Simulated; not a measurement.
# Gate voltage at the highest density: 1T-ZnF2 bilayer, AA

A layer charged from one gate needs a voltage that grows with the carrier density; the slope is e over the total capacitance.

How it was computed: unnamed code, plane waves with PAW datasets (the program's set soft_2), PBE-D3(BJ); isolated slab, charged sheet 6 Å from the outer atoms behind model barriers, atoms held, Fermi-Dirac smearing of 0.05 eV. The voltage is that of the gate against the layer's Fermi level, from the uncharged case, which has a gap of 4.28 eV.

| run | added electrons (10¹³ per cm²) | gate voltage (V) |
| --- | --- | --- |
| run 1 | −1.00 | −3.10 |
| run 2 | −2.00 | −4.18 |
| run 3 | −4.00 | −6.29 |
| run 4 | −7.00 | −9.43 |
| run 5 | −11.00 | ? |

**Question.** What value belongs in the row marked “?”, and how far can the other rows tell?

A least-squares line through the 4 rows shown has slope 1.0538 and intercept −2.0617; no row lies more than 0.02 V off it. The capacitance is 1.602/1.0538 = 1.52 µF/cm², against 1.48 µF/cm² for plates 6 Å apart in vacuum; it is the larger, as where the added charge has its centre outside the outer atoms (not examined here). The intercept is mostly the shift of the Fermi level from inside the gap to the band edge. At −11.00 it gives 1.0538 × (−11.00) + (−2.0617) = −13.65 V, beyond the rows fitted. Rounding and scatter of the rows alone allow about ±0.039 V there.

The run itself gives −13.59 V: a miss of +0.06 V, or 0.4 % of the value. The capacitance rises a little towards the highest density.

**Limits.** The gates are model sheets, not atoms, and low densities sample few k-points.

Measured cost of this study's runs, whether or not they are used above (PBE-D3(BJ), ZnF2, 6 atoms, cutoff 420 eV), all on 4 threads of Arm Neoverse V1, shared host:

| run | charge | k-mesh | wall time |
| --- | --- | --- | --- |
| cell relaxation | 0 | 18×18×1 | 2.3 min |
| SCF, bands and DOS | 0 | 48×48×1 | 1.7 min |
| SCF | +0.008652 | 48×48×1 | 2 min |
| SCF | +0.017304 | 48×48×1 | 1.9 min |
| SCF | +0.034609 | 48×48×1 | 2.2 min |
| SCF | +0.060565 | 48×48×1 | 2.1 min |
| SCF | +0.095174 | 48×48×1 | 2.5 min |
| SCF, bands and DOS | -0.017304 | 48×48×1 | 2 min |
| SCF, bands and DOS | -0.051913 | 48×48×1 | 2 min |
